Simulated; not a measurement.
## λ, α²F and ρ(T) of HfNb in the B2 ordering

How good a conductor is HfNb in the B2 ordering when only phonons scatter, and how much computing does the answer need?

Program: an electronic-structure code. Level of theory: DFT PBE, scalar-relativistic, plane waves, PAW, in the first sound run; inputs show where later runs differ. Results are calculated unless marked as measured.

The structure was built from a prototype and need not be the compound's stable phase.

## Step 1: Set-up

The structure is cubic, space group Pm-3m (No. 221). The conventional cell has a = 3.432 Å, b = 3.432 Å, c = 3.432 Å, α = 90.00°, β = 90.00°, γ = 90.00°. Nearest to Hf lie 8 Nb at 2.97 Å. Nearest to Nb lie 8 Hf at 2.97 Å. Farther neighbours are not listed.

Structure file:

```cif
data_structure
_symmetry_space_group_name_H-M 'Pm-3m'
_symmetry_Int_Tables_number 221
_cell_length_a 3.4318
_cell_length_b 3.4318
_cell_length_c 3.4318
_cell_angle_alpha 90.000
_cell_angle_beta 90.000
_cell_angle_gamma 90.000
_cell_volume 40.42
loop_
_atom_site_label
_atom_site_type_symbol
_atom_site_symmetry_multiplicity
_atom_site_Wyckoff_symbol
_atom_site_fract_x
_atom_site_fract_y
_atom_site_fract_z
_atom_site_occupancy
Hf1 Hf 1 a 0.00000 0.00000 0.00000 1
Nb1 Nb 1 b 0.50000 0.50000 0.50000 1
```

## Step 2: Relaxing cell and atoms

Lattice constant and positions set the bands and the force constants, so the cell is relaxed first.

input.yaml

```yaml
crystal:
  lattice:
    - [3.43175, 0.0, 0.0]
    - [0.0, 3.43175, 0.0]
    - [0.0, 0.0, 3.43175]
  atoms:
    - { symbol: Hf, position: [0.0, 0.0, 0.0] }
    - { symbol: Nb, position: [0.5, 0.5, 0.5] }
kpoints:
  mp_grid: { grid: [8, 8, 8] }
hamiltonian:
  xc: pbe
scf:
  occupations: { method: gaussian, width: 0.1 }
output:
  forces: true
  stress: true
  eigenvalues: true
  write_density: true
  write_potential: true
  elf: true
  volumetric_format: npy
relax:
  adjacent_minimum: "off"
  f_tol: 0.005
  max_steps: 80
  cell: { stress_tol: 0.05 }
```

Run with:

```
$ dft run input.yaml --threads 4 --pin off --max-ram 8192MiB --backend cpu --events-out ev --progress --plain --runs-dir out
```

Numbers of over 12 decimals in the logs are rounded to 6 here.

The program printed:

```text
Engine: dft, aarch64-unknown-linux-gnu
Pseudopotentials: kind: paw
Pseudopotential: Hf, paw, valence charge 26, recommended cutoff 420 eV (normal), Hf.paw
Pseudopotential: Nb, paw, valence charge 13, recommended cutoff 420 eV (normal), Nb.paw
Functional definition: PBE
  parameter kappa = 0.804
  parameter beta = 0.066725
  exchange = pbe_x(kappa = kappa, mu = beta*pi^2/3)
  correlation = pbe_c(beta = beta)
Crystal: 2 atoms, lattice volume = 40.415 Å³
Basis set: ecut = 420 eV, 751 PW (Γ), exchange–correlation on 48×48×48 points (8 copies of the dense FFT grid, shifted against one another)
Bands: 24, of which v1, the nominal top of the filled ones, is band 20 counted from 1 (19 counted from 0)
Symmetry: 48 space group operations
Space group: Pm-3m (ITA 221), of the structure as read, at distance tolerance 3.4e-5 Å
k-points: 35 of 512
Non-local potential: Hf, projectors of the file, l = 0: 3, l = 1: 2, l = 2: 2, l = 3: 3
Non-local potential: Nb, projectors of the file, l = 0: 3, l = 1: 2, l = 2: 2, l = 3: 1
PAW form: soft (Blöchl's): semilocal exchange-correlation on the pseudo side does not see the compensation charge
PAW one-centre angular grid: Hf, 590 points (default); XC on 64 Gauss nodes
PAW one-centre angular grid: Nb, 590 points (default); XC on 64 Gauss nodes
Initial density: superposition of atomic densities (neutral atoms: chi_scale 0, normalization atom), corrected by the library's trained network
Initial wavefunctions: pseudopotential atomic-orbital guess
Functional: x = pbe(κ = 0.804, μ = 0.219515), c = pbe(β = 0.066725)
SCF iter   1: F=—  HF=-20273.385250 eV  |F-HF|=—  |Δ(HF+E_count)|=         —  Δρ=4.86e-3  dr2=1.53e-2  ethr=1.77e-3  ⟨swp⟩=4.8  Hψ=3025  notcnv=0
preconditioner: auto → Kerker (q_TF=auto, 2.712 Å⁻¹)  [metal: Δε(μ)=0.068 eV  Ē_g=17.681 eV  σ=0.100 eV  W_gap=0.37  n_scr=18 (ndim 8)  ℏωp=34.6 eV  f_vac=0.000  D(μ)=3.67/eV (n_scr^D=32)]
SCF iter   2: F=—  HF=-20273.383469 eV  |F-HF|=—  |Δ(HF+E_count)|=   1.78e-3  Δρ=1.74e-3  dr2=9.39e-4  ethr=3.91e-5  ⟨swp⟩=1.7  Hψ=1180  notcnv=0
SCF iter   3: F=—  HF=-20273.383574 eV  |F-HF|=—  |Δ(HF+E_count)|=   1.06e-4  Δρ=8.46e-4  dr2=2.18e-4  ethr=2.41e-6  ⟨swp⟩=2.1  Hψ=1244  notcnv=0
SCF iter   4: F=—  HF=-20273.383634 eV  |F-HF|=—  |Δ(HF+E_count)|=   5.92e-5  Δρ=4.23e-4  dr2=8.42e-5  ethr=5.60e-7  ⟨swp⟩=2.0  Hψ=1355  notcnv=0
SCF iter   5: F=—  HF=-20273.383642 eV  |F-HF|=—  |Δ(HF+E_count)|=   8.14e-6  Δρ=9.02e-5  dr2=2.15e-6  ethr=2.16e-7  ⟨swp⟩=2.0  Hψ=1336  notcnv=0
SCF iter   6: F=—  HF=-20273.383644 eV  |F-HF|=—  |Δ(HF+E_count)|=   2.38e-6  Δρ=2.24e-5  dr2=1.09e-7  ethr=5.52e-9  ⟨swp⟩=2.1  Hψ=1509  notcnv=0
SCF iter   7: F=-20273.383644 eV  HF=-20273.383644 eV  |F-HF|=3.37e-9  |Δ(HF+E_count)|=   1.05e-7  Δρ=3.95e-6  dr2=4.68e-9  ethr=2.56e-10  ⟨swp⟩=8.9  Hψ=5167  notcnv=0
SCF 1 converged in 7 iterations: F = -20273.383644 eV  dr2 = 4.68e-9
  greatest PAW one-centre occupation: 0.998 electrons in one spin orbital (limit 2), on the Hf atom at site 0 (counted from 0), in its partial waves of l = 0
relax step   1: F+E_penalty+E_count = -20273.38364406 eV  Δ(F+E_penalty+E_count) = +0.000e0 eV  max|allowed force component| = 3.366e-29 eV/Å  Δτ_max = 0.0000 Å  P = -1.201 GPa  Ω = 40.415 Å³  (7 SCF iters, dr2 threshold 1.00e-7 eV, accepted)
Crystal: 2 atoms, lattice volume = 39.364 Å³
Initial density: handed on by an earlier stage of this run
Initial wavefunctions: those handed on with the density
iter 1 solved again at ethr=1.13e-5 eV; its pass at ethr=3.10e-3 eV (dr2=4.40e-3 eV) is discarded
SCF iter   1: F=—  HF=-20273.381160 eV  |F-HF|=—  |Δ(HF+E_count)|=         —  Δρ=2.13e-3  dr2=4.18e-3  ethr=1.13e-5  ⟨swp⟩=1.7  Hψ=4021  notcnv=0
preconditioner: auto → Kerker (q_TF=auto, 2.724 Å⁻¹)  [metal: Δε(μ)=0.021 eV  Ē_g=17.712 eV  σ=0.100 eV  W_gap=0.12  n_scr=18 (ndim 8)  ℏωp=35.0 eV  f_vac=0.000  D(μ)=4.08/eV (n_scr^D=56)]
SCF iter   2: F=—  HF=-20273.380465 eV  |F-HF|=—  |Δ(HF+E_count)|=   6.95e-4  Δρ=7.36e-4  dr2=3.04e-4  ethr=1.07e-5  ⟨swp⟩=1.8  Hψ=928  notcnv=0
SCF iter   3: F=—  HF=-20273.380423 eV  |F-HF|=—  |Δ(HF+E_count)|=   4.22e-5  Δρ=3.13e-4  dr2=3.95e-5  ethr=7.78e-7  ⟨swp⟩=2.0  Hψ=1208  notcnv=0
SCF iter   4: F=—  HF=-20273.380454 eV  |F-HF|=—  |Δ(HF+E_count)|=   3.06e-5  Δρ=1.39e-4  dr2=4.98e-6  ethr=1.01e-7  ⟨swp⟩=2.0  Hψ=1316  notcnv=0
SCF iter   5: F=—  HF=-20273.380450 eV  |F-HF|=—  |Δ(HF+E_count)|=   3.62e-6  Δρ=3.13e-5  dr2=3.44e-7  ethr=1.28e-8  ⟨swp⟩=2.0  Hψ=1483  notcnv=0
SCF iter   6: F=-20273.380450 eV  HF=-20273.380450 eV  |F-HF|=2.06e-8  |Δ(HF+E_count)|=   2.13e-7  Δρ=6.30e-6  dr2=1.06e-8  ethr=5.13e-10  ⟨swp⟩=7.4  Hψ=5011  notcnv=0
SCF 2 converged in 6 iterations: F = -20273.380450 eV  dr2 = 1.06e-8
relax step   2: F+E_penalty+E_count = -20273.38045038 eV  Δ(F+E_penalty+E_count) = +3.194e-3 eV  max|allowed force component| = 1.118e-29 eV/Å  Δτ_max = 0.0000 Å  P = +2.313 GPa  Ω = 39.364 Å³  energy of the carried Pulay correction = +2.380e-4 eV  (6 SCF iters, dr2 threshold 2.00e-7 eV, rejected (line search))
Crystal: 2 atoms, lattice volume = 40.050 Å³
iter 1 solved again at ethr=4.78e-6 eV; its pass at ethr=3.10e-3 eV (dr2=1.87e-3 eV) is discarded
SCF iter   1: F=—  HF=-20273.385413 eV  |F-HF|=—  |Δ(HF+E_count)|=         —  Δρ=1.40e-3  dr2=1.87e-3  ethr=4.78e-6  ⟨swp⟩=1.6  Hψ=4219  notcnv=0
preconditioner: auto → Kerker (q_TF=auto, 2.716 Å⁻¹)  [metal: Δε(μ)=0.011 eV  Ē_g=17.675 eV  σ=0.100 eV  W_gap=0.06  n_scr=18 (ndim 8)  ℏωp=34.7 eV  f_vac=0.000  D(μ)=4.04/eV (n_scr^D=56)]
SCF iter   2: F=—  HF=-20273.385108 eV  |F-HF|=—  |Δ(HF+E_count)|=   3.06e-4  Δρ=4.78e-4  dr2=1.29e-4  ethr=4.78e-6  ⟨swp⟩=1.9  Hψ=922  notcnv=0
SCF iter   3: F=—  HF=-20273.385089 eV  |F-HF|=—  |Δ(HF+E_count)|=   1.85e-5  Δρ=2.07e-4  dr2=1.75e-5  ethr=3.30e-7  ⟨swp⟩=2.3  Hψ=1312  notcnv=0
SCF iter   4: F=—  HF=-20273.385136 eV  |F-HF|=—  |Δ(HF+E_count)|=   4.66e-5  Δρ=8.29e-5  dr2=1.74e-6  ethr=4.49e-8  ⟨swp⟩=2.2  Hψ=1390  notcnv=0
SCF iter   5: F=—  HF=-20273.385132 eV  |F-HF|=—  |Δ(HF+E_count)|=   3.87e-6  Δρ=2.10e-5  dr2=1.53e-7  ethr=4.46e-9  ⟨swp⟩=2.1  Hψ=1500  notcnv=0
SCF iter   6: F=—  HF=-20273.385132 eV  |F-HF|=—  |Δ(HF+E_count)|=   9.56e-8  Δρ=4.24e-6  dr2=4.63e-9  ethr=3.92e-10  ⟨swp⟩=2.0  Hψ=1520  notcnv=0
SCF iter   7: F=—  HF=-20273.385132 eV  |F-HF|=—  |Δ(HF+E_count)|=   2.46e-9  Δρ=8.33e-7  dr2=2.15e-10  ethr=1.19e-11  ⟨swp⟩=2.0  Hψ=1396  notcnv=0
SCF iter   8: F=—  HF=-20273.385132 eV  |F-HF|=—  |Δ(HF+E_count)|=  1.02e-10  Δρ=3.01e-7  dr2=4.07e-11  ethr=1.00e-12  ⟨swp⟩=5.3  Hψ=3775  notcnv=0
SCF iter   9: F=-20273.385132 eV  HF=-20273.385132 eV  |F-HF|=3.64e-12  |Δ(HF+E_count)|=  1.46e-11  Δρ=5.93e-8  dr2=1.03e-12  ethr=1.00e-12  ⟨swp⟩=5.0  Hψ=3500  notcnv=0
SCF 3 converged in 9 iterations: F = -20273.385132 eV  dr2 = 1.03e-12
relax step   3: F+E_penalty+E_count = -20273.38513212 eV  Δ(F+E_penalty+E_count) = -1.488e-3 eV  max|allowed force component| = 4.766e-30 eV/Å  Δτ_max = 0.0000 Å  P = -0.024 GPa  Ω = 40.050 Å³  energy of the carried Pulay correction = +8.207e-5 eV  (9 SCF iters, accepted)
Initial wavefunctions: pseudopotential atomic-orbital guess (no wavefunctions were taken with the density)
iter 1 solved again at ethr=2.79e-9 eV; its pass at ethr=3.10e-3 eV (dr2=1.09e-6 eV) is discarded
SCF iter   1: F=—  HF=-20273.385008 eV  |F-HF|=—  |Δ(HF+E_count)|=         —  Δρ=1.12e-5  dr2=6.66e-9  ethr=2.79e-9  ⟨swp⟩=4.1  Hψ=5787  notcnv=0
preconditioner: auto → Kerker (q_TF=auto, 2.716 Å⁻¹)  [metal: Δε(μ)=0.052 eV  Ē_g=17.672 eV  σ=0.100 eV  W_gap=0.27  n_scr=18 (ndim 8)  ℏωp=34.7 eV  f_vac=0.000  D(μ)=3.98/eV (n_scr^D=56)]
SCF iter   2: F=—  HF=-20273.385057 eV  |F-HF|=—  |Δ(HF+E_count)|=   4.83e-5  Δρ=7.03e-6  dr2=8.01e-9  ethr=1.71e-11  ⟨swp⟩=2.4  Hψ=1565  notcnv=0
SCF iter   3: F=—  HF=-20273.385057 eV  |F-HF|=—  |Δ(HF+E_count)|=  6.04e-10  Δρ=4.12e-6  dr2=1.54e-9  ethr=1.71e-11  ⟨swp⟩=2.0  Hψ=1326  notcnv=0
SCF iter   4: F=—  HF=-20273.385057 eV  |F-HF|=—  |Δ(HF+E_count)|=  8.73e-10  Δρ=8.40e-7  dr2=1.05e-10  ethr=3.95e-12  ⟨swp⟩=3.0  Hψ=1508  notcnv=0
SCF iter   5: F=-20273.385057 eV  HF=-20273.385057 eV  |F-HF|=0.00e0  |Δ(HF+E_count)|=  4.37e-11  Δρ=1.24e-7  dr2=1.85e-12  ethr=1.00e-12  ⟨swp⟩=4.2  Hψ=3947  notcnv=0
SCF 4 converged in 5 iterations: F = -20273.385057 eV  dr2 = 1.85e-12
relax step   4: F+E_penalty+E_count = -20273.38505661 eV  Δ(F+E_penalty+E_count) = +7.551e-5 eV  max|allowed force component| = 5.325e-30 eV/Å  Δτ_max = 0.0000 Å  P = -0.024 GPa  Ω = 40.050 Å³  stress off target by 2.37e-2 GPa  SCF on the basis re-selected at this cell (its energy is not comparable with the rows above)  (5 SCF iters)
basis re-selected at this cell: Δ(F+E_penalty+E_count) = +7.551e-5 eV, ΔP = -0.000 GPa vs the last step (what re-selecting the basis moved, of the pressure what is left beyond the Pulay correction that the steps carried, after the strain that the cell walked since its last selection, with what the two solves' SCF thresholds leave and, on support functions, any second-order correction that the steps lacked; it is no m [...]
SCF converged after 5 iterations
Free energy (F): -20273.385057 eV
Harris-Foulkes:  -20273.385057 eV  (|F-HF|=0.00e0)
Internal energy: -20273.365154 eV  (E = F + TS)
E sigma→0 (E₀):  -20273.375105 eV
Entropy (-TS):   -0.019903 eV (-9.951 meV/atom)
Fermi energy:    18.902311 eV
--- Per-component energies (eV) ---
  E_band       = -27.154885
  E_kinetic    = 819.981704
  E_local      = -6054.803202  (includes V_loc(G=0)·N_el)
  E_nonlocal   = -1123.642901
  E_hartree    = 2748.729706
  E_xc         = -475.827891
  E_vxc        = -479.407349  (∫ρ·V_xc dr)
  E_paw        = -10001.752405  (= ΣΔE_a)
  E_vpaw       = 1313.257437  (= ΣTr[D̂ρ^β])
  E_aug_tail   = 0.000006  (compensation charges beyond the density's cutoff)
  E_ewald      = -6186.050171
  E_smearing   = -0.019903  (= −TS)
  E_closure    = 0.000000  (closes the sum)
  Σ components = -20273.385057   (vs F -20273.385057, Δ=0.00e0)
--- Forces (eV/Å), atoms counted from 1 ---
  atom   1  Hf    -0.00000000     0.00000000    -0.00000000
  atom   2  Nb     0.00000000    -0.00000000     0.00000000
  max |Σ_I F_I| component: 6.84e-30 eV/Å
--- Stress (GPa, compression-positive) ---
       -0.023717       0.000000       0.000000
        0.000000      -0.023717       0.000000
        0.000000       0.000000      -0.023717
  P = ⅓ Tr σ = -0.0237 GPa (-0.237 kbar)
--- Band table (eV; the first three rows and the last of 35) ---
  k-point 0: bands = [... 16 lower, 15.7650, 15.7650, 19.7285, 19.7285, 19.7285, 22.7411, 22.7411, 25.3635]
  k-point 1: bands = [... 16 lower, 15.9325, 15.9921, 19.6792, 19.6792, 19.8601, 22.2551, 22.8962, 24.0580]
  k-point 2: bands = [... 16 lower, 16.4265, 16.4960, 19.6042, 19.6042, 20.2350, 21.1000, 22.5325, 22.5325]
  k-point 34: bands = [... 16 lower, 17.7576, 17.7576, 18.3875, 18.3875, 18.3875, 22.4717, 22.4717, 24.9466]
--- Relaxed structure (3 steps of the walk, 2 accepted, 1 SCFs on fresh bases) ---
  F+E_penalty+E_count = -20273.38505661 eV   max|allowed force component| = 5.325e-30 eV/Å   (the final SCF, on the basis selected at the relaxed cell)
  cell:  # Å, volume = 40.0499 Å³
    - [3.421372, 0, 0]
    - [0, 3.421372, 0.0]
    - [0, 0.0, 3.421372]
  atoms:
    - { symbol: Hf, position: [0, 0, 0] }
    - { symbol: Nb, position: [0.5, 0.5, 0.5] }
```

Run time: 2.9 s. Hardware: 4 threads of Arm Neoverse V1, shared host; peak memory 0.36 GiB.

Step by step:

```
step  energy less that of the first step (eV)  largest force component (eV/Å)  pressure (GPa)  volume (Å³)
   1                                   0.0000                          0.0000           -1.20        40.42
   2                                   0.0032                          0.0000            2.31        39.36
   3                                  -0.0015                          0.0000           -0.02        40.05
  4*                                  -0.0014                          0.0000           -0.02        40.05
```

Relaxation steps marked * repeat the geometry before them on a plane-wave basis chosen anew for their cell, so energy and pressure can jump there. Relaxation step 2 was tried and not accepted.

Forces are held to the 48 operations that the run works with; a distortion that breaks them can't arise in this run.

```
conventional cell, symmetrised  before  after  change
                         a (Å)   3.432  3.421  -0.3 %
                         b (Å)   3.432  3.421  -0.3 %
                         c (Å)   3.432  3.421  -0.3 %
              volume (Å³/atom)   20.21  20.02  -0.9 %
```

The relaxed structure:

```cif
data_structure
_symmetry_space_group_name_H-M 'P 1'
_symmetry_Int_Tables_number 1
_cell_length_a 3.4214
_cell_length_b 3.4214
_cell_length_c 3.4214
_cell_angle_alpha 90.000
_cell_angle_beta 90.000
_cell_angle_gamma 90.000
_cell_volume 40.05
loop_
_atom_site_label
_atom_site_type_symbol
_atom_site_fract_x
_atom_site_fract_y
_atom_site_fract_z
_atom_site_occupancy
Hf1 Hf 0.00000 0.00000 0.00000 1
Nb2 Nb 0.50000 0.50000 0.50000 1
```

Numbers from this step:

```yaml
pressure: -0.02372 GPa
volume_per_atom: 20.02 Å³
metallic_on_mesh: yes
gap_on_the_k_mesh: 0 eV
```

ELF in the ac plane at fractional y = 0.000, with atoms of Hf within 0.2 Å of it. It is the smooth field of the valence electrons, not physical close to the nuclei.

Values, 13 rows by 14 columns, each cell a mean:
```
0.82 0.84 0.80 0.55 0.21 0.15 0.28 0.37 0.25 0.14 0.27 0.63 0.81 0.83
0.82 0.80 0.68 0.40 0.18 0.20 0.36 0.44 0.33 0.18 0.21 0.48 0.71 0.81
0.60 0.54 0.40 0.22 0.19 0.31 0.46 0.52 0.43 0.28 0.18 0.26 0.43 0.56
0.22 0.20 0.17 0.19 0.30 0.43 0.51 0.53 0.50 0.41 0.27 0.18 0.18 0.21
0.14 0.16 0.22 0.33 0.44 0.49 0.50 0.49 0.50 0.48 0.41 0.30 0.20 0.16
0.29 0.33 0.41 0.49 0.52 0.50 0.46 0.44 0.47 0.51 0.52 0.47 0.39 0.32
0.32 0.36 0.43 0.51 0.53 0.50 0.46 0.44 0.46 0.51 0.53 0.49 0.42 0.34
0.18 0.21 0.28 0.39 0.48 0.50 0.48 0.47 0.49 0.50 0.46 0.36 0.26 0.20
0.18 0.17 0.16 0.21 0.34 0.45 0.51 0.53 0.50 0.43 0.30 0.19 0.16 0.17
0.48 0.42 0.30 0.19 0.21 0.35 0.48 0.53 0.46 0.32 0.19 0.21 0.33 0.44
0.79 0.75 0.62 0.35 0.17 0.23 0.39 0.47 0.35 0.20 0.19 0.42 0.65 0.76
0.83 0.84 0.78 0.52 0.20 0.16 0.29 0.38 0.26 0.15 0.26 0.60 0.80 0.84
0.79 0.83 0.82 0.59 0.23 0.14 0.25 0.34 0.22 0.13 0.30 0.67 0.82 0.82
```
Columns run along a (3.4 Å), rows up along c (3.4 Å). Atoms in or near the plane, at fractional coordinates: Hf at (0.00, 0.00).

Valence density in the ac plane at fractional y = 0.000, with atoms of Hf within 0.2 Å of it. It is the smooth field of the valence electrons, not physical close to the nuclei.

Values in e/Å³, 13 rows by 14 columns, each cell a mean:
```
26 19  9  3  1  0  0  0  0  0  1  4 11 21
13 10  5  1  0  0  0  0  0  0  1  2  5 10
 4  3  1  1  0  0  0  0  0  0  0  1  2  3
 1  1  0  0  0  0  0  0  0  0  0  0  0  1
 0  0  0  0  0  0  0  0  0  0  0  0  0  0
 0  0  0  0  0  0  0  0  0  0  0  0  0  0
 0  0  0  0  0  0  0  0  0  0  0  0  0  0
 0  0  0  0  0  0  0  0  0  0  0  0  0  0
 1  0  0  0  0  0  0  0  0  0  0  0  0  0
 2  2  1  0  0  0  0  0  0  0  0  1  1  2
 9  7  3  1  0  0  0  0  0  0  0  2  4  8
23 17  8  2  1  0  0  0  0  0  1  3 10 19
33 24 12  3  1  0  0  0  0  0  1  5 14 27
```
Columns run along a (3.4 Å), rows up along c (3.4 Å). Atoms in or near the plane, at fractional coordinates: Hf at (0.00, 0.00).

Electrostatic potential energy in the ac plane at fractional y = 0.000, with atoms of Hf within 0.2 Å of it. With pseudopotentials it is smooth inside the atoms' cores, unlike the true potential.

Ten even steps from '0' (-21 eV) to '9' (21 eV), each cell a mean:
```
10026899985100
00147899986310
22468999998642
66789999999876
88999999999998
99999999999999
99999999999999
99999999999999
77889999999877
34578999998753
00257999987410
00036899986200
10026899985101
```
Columns run along a (3.4 Å; values clipped at the 3rd and 97th percentile), rows up along c (3.4 Å). Atoms in or near the plane, at fractional coordinates: Hf at (0.00, 0.00).

The largest force is now zero by symmetry and the largest stress component 0.024 GPa, small enough for phonons.

(Part 1 of 4 ends here.)

[Logs are printed without paths, hosts, clocks, repeated set-up lines and the standing remarks that a program may print on its own settings, such as how far it seeks lower states.]

[Hosts, paths, dates, database ids (printed as entryN), source tags and the programs' standing remarks are cut or masked in the printed files.]
